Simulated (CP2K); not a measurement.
# Inner-shell spectrum of methyl vinyl ether, part 2 of 2

Where do the core excitations of methyl vinyl ether lie (O K edge), and which settings decide that?

CP2K 2026.2; core excitations of methyl vinyl ether by linear-response TDDFT with core-valence separation.

So far. Step 4 (GW2X correction, O K edge): Against PBEh(45%) in aug-cc-pVDZ, the leading line moves by +4.76 eV, to 536.15 eV. Step 5 (Another functional, O K edge): Against PBEh(45%) in aug-cc-pVDZ, the leading line moves by -8.94 eV, to 522.45 eV; the strength of O3's goes from 0.0098 to 0.0073. The next line of O3 over the strength cut lies 0.91 eV higher, against 0.46.

## 6. GW2X on another functional, O K edge

Level of this step: core excitations by linear-response TDDFT with core-valence separation, all-electron GAPW, PBE0, GW2X correction of the core level (CP2K).

Changed: functional from PBEh(45%) to PBE0 and GW2X switched on. The orbitals of the earlier run with this functional and basis are copied in, so most of the SCF is skipped.

Contents of run.inp:

```
&GLOBAL
  PROJECT mol
  RUN_TYPE ENERGY
  PRINT_LEVEL LOW
  PREFERRED_DIAG_LIBRARY SCALAPACK
&END GLOBAL
&FORCE_EVAL
  &DFT
    BASIS_SET_FILE_NAME EMSL_BASIS_SETS
    POTENTIAL_FILE_NAME POTENTIAL
    AUTO_BASIS RI_XAS MEDIUM
    CHARGE 0
    &MGRID
      CUTOFF 300
      REL_CUTOFF 50
      NGRIDS 5
    &END MGRID
    &QS
      METHOD GAPW
    &END QS
    &POISSON
      PERIODIC NONE
      PSOLVER WAVELET
    &END POISSON
    &SCF
      SCF_GUESS RESTART
      EPS_SCF 1.0E-07
      MAX_SCF 60
    &END SCF
    &XC
      &XC_FUNCTIONAL
        &HYB_GGA_XC_PBEH
        &END HYB_GGA_XC_PBEH
      &END XC_FUNCTIONAL
      &HF
        FRACTION 0.25
        &MEMORY
          MAX_MEMORY 3600
        &END MEMORY
      &END HF
    &END XC
    &XAS_TDP
      &DONOR_STATES
        DEFINE_EXCITED BY_INDEX
        ATOM_LIST 3
        STATE_TYPES 1s
        N_SEARCH 4
        LOCALIZE
      &END DONOR_STATES
      TAMM_DANCOFF T
      N_EXCITED 30
      GRID O 150 200
      &KERNEL
        RI_REGION 3
        &XC_FUNCTIONAL
          &HYB_GGA_XC_PBEH
          &END HYB_GGA_XC_PBEH
        &END XC_FUNCTIONAL
        &EXACT_EXCHANGE
          FRACTION 0.25
        &END EXACT_EXCHANGE
      &END KERNEL
      &GW2X
      &END GW2X
    &END XAS_TDP
    &LOCALIZE
    &END LOCALIZE
  &END DFT
  &SUBSYS
    &CELL
      ABC 14 14 14
      PERIODIC NONE
    &END CELL
    &TOPOLOGY
      &CENTER_COORDINATES
      &END CENTER_COORDINATES
    &END TOPOLOGY
    &COORD
      C     1.909822    0.034984   -0.480775
      C     0.695744   -0.151680    0.048899
      O    -0.450277    0.286301   -0.566277
      C    -1.646066    0.103980    0.208195
      H     2.048288    0.560115   -1.424215
      H     2.782810   -0.347644    0.041147
      H     0.545077   -0.676167    0.997826
      H    -2.479613    0.411399   -0.432109
      H    -1.629943    0.730874    1.113868
      H    -1.775841   -0.952162    0.493441
    &END COORD
    &KIND C
      BASIS_SET aug-cc-pVDZ
      POTENTIAL ALL
    &END KIND
    &KIND O
      BASIS_SET aug-cc-pVDZ
      POTENTIAL ALL
    &END KIND
    &KIND H
      BASIS_SET aug-cc-pVDZ
      POTENTIAL ALL
    &END KIND
  &END SUBSYS
&END FORCE_EVAL
```

On the command line:

```sh
$ OMP_NUM_THREADS=2 cp2k.psmp -i run.inp -o run.out
```

Numbers of over 12 decimals in the logs are rounded to 6 here.

The log of the run:

```text
 [... SCF ...]
 Total energy:                                              -192.905922
 [...]
  # Start of calculations for donor state of type 1s for atom   3 of kind O
    The following localized MO(s) have been associated with the donor state(s)
    based on the overlap with the components of a minimal STO basis:
                                             Spin   MO index     overlap(sum)
                                                1          1          0.99551
[...]
4                        0.000079
      Final GW2X shift for this donor MO (eV):  14.510598
    Calculations done:
    First singlet XAS excitation energy (eV):                536.956346
    Ionization potentials for XPS (GW2X):                    538.513490
  !===========================================================================!
  !     End of TDDFPT driven X-rays absorption spectroscopy calculations      !
  !===========================================================================!
 ENERGY| Total FORCE_EVAL ( QS ) energy [hartree]           -191.919200
```

It took 18 s on 2 threads of Arm Neoverse V1, shared host; peak memory 1.7 GiB.

The closing ENERGY line (-191.919 Ha) differs from the SCF total energy (-192.906 Ha); it is printed after the GW2X step and isn't used here.

Against PBEh(45%) in aug-cc-pVDZ, the leading line moves by +5.57 eV, to 536.96 eV. The next line of O3 over the strength cut lies 0.91 eV higher, against 0.46.

```
atom  GW2X shift (eV)  core ionisation energy (eV)  leading line (eV)  term value (eV)
  O3            14.51                       538.51             536.96             1.55
```

## 7. Another basis, O K edge

Changed: basis from aug-cc-pVDZ to aug-pc-1.

Contents of run.inp:

```
&GLOBAL
  PROJECT mol
  RUN_TYPE ENERGY
  PRINT_LEVEL LOW
  PREFERRED_DIAG_LIBRARY SCALAPACK
&END GLOBAL
&FORCE_EVAL
  &DFT
    BASIS_SET_FILE_NAME EMSL_BASIS_SETS
    POTENTIAL_FILE_NAME POTENTIAL
    AUTO_BASIS RI_XAS MEDIUM
    CHARGE 0
    &MGRID
      CUTOFF 300
      REL_CUTOFF 50
      NGRIDS 5
    &END MGRID
    &QS
      METHOD GAPW
    &END QS
    &POISSON
      PERIODIC NONE
      PSOLVER WAVELET
    &END POISSON
    &SCF
      SCF_GUESS ATOMIC
      EPS_SCF 1.0E-07
      MAX_SCF 60
    &END SCF
    &XC
      &XC_FUNCTIONAL
        &HYB_GGA_XC_PBEH
          _BETA 0.45
        &END HYB_GGA_XC_PBEH
      &END XC_FUNCTIONAL
      &HF
        FRACTION 0.45
        &MEMORY
          MAX_MEMORY 3600
        &END MEMORY
      &END HF
    &END XC
    &XAS_TDP
      &DONOR_STATES
        DEFINE_EXCITED BY_INDEX
        ATOM_LIST 3
        STATE_TYPES 1s
        N_SEARCH 4
        LOCALIZE
      &END DONOR_STATES
      TAMM_DANCOFF T
      N_EXCITED 30
      GRID O 150 200
      &KERNEL
        RI_REGION 3
        &XC_FUNCTIONAL
          &HYB_GGA_XC_PBEH
            _BETA 0.45
          &END HYB_GGA_XC_PBEH
        &END XC_FUNCTIONAL
        &EXACT_EXCHANGE
          FRACTION 0.45
        &END EXACT_EXCHANGE
      &END KERNEL
    &END XAS_TDP
    &LOCALIZE
    &END LOCALIZE
  &END DFT
  &SUBSYS
    &CELL
      ABC 14 14 14
      PERIODIC NONE
    &END CELL
    &TOPOLOGY
      &CENTER_COORDINATES
      &END CENTER_COORDINATES
    &END TOPOLOGY
    &COORD
      C     1.909822    0.034984   -0.480775
      C     0.695744   -0.151680    0.048899
      O    -0.450277    0.286301   -0.566277
      C    -1.646066    0.103980    0.208195
      H     2.048288    0.560115   -1.424215
      H     2.782810   -0.347644    0.041147
      H     0.545077   -0.676167    0.997826
      H    -2.479613    0.411399   -0.432109
      H    -1.629943    0.730874    1.113868
      H    -1.775841   -0.952162    0.493441
    &END COORD
    &KIND C
      BASIS_SET aug-pc-1
      POTENTIAL ALL
    &END KIND
    &KIND O
      BASIS_SET aug-pc-1
      POTENTIAL ALL
    &END KIND
    &KIND H
      BASIS_SET aug-pc-1
      POTENTIAL ALL
    &END KIND
  &END SUBSYS
&END FORCE_EVAL
```

The log of the run:

```text
 [... SCF ...]
 Total energy:                                              -192.867912
 [...]
  # Start of calculations for donor state of type 1s for atom   3 of kind O
    The following localized MO(s) have been associated with the donor state(s)
    based on the overlap with the components of a minimal STO basis:
                                             Spin   MO index     overlap(sum)
                                                1          1          0.99443
    The next best overlap for spin 1 is 0.00000 for MO with index    1
    Mulliken population analysis retricted to the associated MO(s) yields:
                                                  Spin  MO index     charge
                                                     1         1      0.994
    Calculations done:
    First singlet XAS excitation energy (eV):                530.803173
  !===========================================================================!
  !     End of TDDFPT driven X-rays absorption spectroscopy calculations      !
  !===========================================================================!
 ENERGY| Total FORCE_EVAL ( QS ) energy [hartree]           -192.867912
```

Elapsed: 68 s, on 2 threads; peak memory 1.8 GiB.

Against PBEh(45%) in aug-cc-pVDZ, the leading line moves by -0.59 eV, to 530.80 eV; the strength of O3's goes from 0.0098 to 0.0102.

```
              atom  energy (eV)  states  strength, one atom
O3 (bonded to 2 C)       530.80       1              0.0102
                         531.27       1              0.0222
                         532.53       1              0.0034
                         532.96       1              0.0139
```

## 8. The O K edge level by level

```
           level  exact exchange (%)  O3 (eV)
            PBE0                  25   522.45
       PBEh(45%)                  45   531.39
     PBE0 + GW2X                  25   536.96
PBEh(45%) + GW2X                  45   536.15
```

Leading lines.

## 9. Summary of results

```json
{
 "O 1s ionisation energy, PBEh(45%) + GW2X": "O3 538.60 eV",
 "O K edge, leading lines, PBEh(45%) + GW2X": "O3 536.15 eV"
}
```

**Reading.** With GW2X the ionisation energy of O3 follows the functional less (538.51 and 538.60 eV) than the term value does (1.55 and 2.45 eV). At the O K edge the leading line of O3 moves from 522.5 eV (PBE0) to 531.4 eV (PBEh(45%)); with GW2X it lies at 537.0 eV (PBE0) and 536.1 eV (PBEh(45%)). Lines are vertical, at one geometry, with no vibrational structure. GW2X ionisation energies and lines can be off by 1 to 2 eV either way, and a good line position may hide errors that cancel. These values hold no scalar relativity, about 0.4 eV for O 1s. Rydberg lines, and the discretised continuum above threshold, depend on the basis and the box.

[Banner, clock and machine lines of the logs are left out without a mark of their own.]

[Logs are printed without paths, hosts, clocks, repeated set-up lines and the standing remarks that a program may print on its own settings, such as how far it seeks lower states.]

[Hosts, paths, dates, database ids (printed as entryN), source tags and the programs' standing remarks are cut or masked in the printed files.]
